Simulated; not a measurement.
```json
{"subject": "1T-HfTe2 bilayer (AA) in a perpendicular field", "lattice_ang": [[3.9095, -0.0, -0.0], [-1.9547, 3.3857, -0.0], [0.0, 0.0, 28.2429]], "atoms": [["Te", 0.6667, 0.3333, 0.3187], ["Hf", 0.0, 1.0, 0.3821], ["Te", 0.3333, 0.6667, 0.4453], ["Te", 0.6667, 0.3333, 0.5547], ["Hf", 1.0, 0.0, 0.6179], ["Te", 0.3333, 0.6667, 0.6813]], "method": "plane-wave DFT, PBE-D4, built-in PAW (and 4 further levels or steps)", "program": "unnamed code", "settings_of_one_run": "cutoff 420 eV, 12×12×1 k-mesh, smearing width 0.05 eV, 2 layers, stack 1T-HfTe2 bilayer (AA)", "cost": "13 runs, 8.2 min in all on 4 threads of Intel Xeon Platinum 8559C (Emerald Rapids), shared host (the runs of this entry)", "notes": "The program’s warnings: xc potential rough in thin density. There is no gap over 0.03 eV, with or without the field. The main runs have no spin polarisation; a magnetic state could lie lower and would change these results. The field series itself is without spin-orbit coupling.", "results": {"gap_without_field": "none", "work_function_upper_face": "4.74 eV", "equivalent_conductor_thickness_atoms_held": "12.7 Å", "equivalent_conductor_thickness_atoms_relaxed": "12.7 Å"}}
```

[Logs are printed without paths, hosts, clocks, repeated set-up lines and the standing remarks that a program may print on its own settings, such as how far it seeks lower states.]

[Hosts, paths, dates, database ids (printed as entryN), source tags and the programs' standing remarks are cut or masked in the printed files.]

[Maps of the electrostatic potential energy from the program leave out the sawtooth potential of an applied field or a dipole correction, so their vacuum need not be flat; planar profiles and work functions include it.]
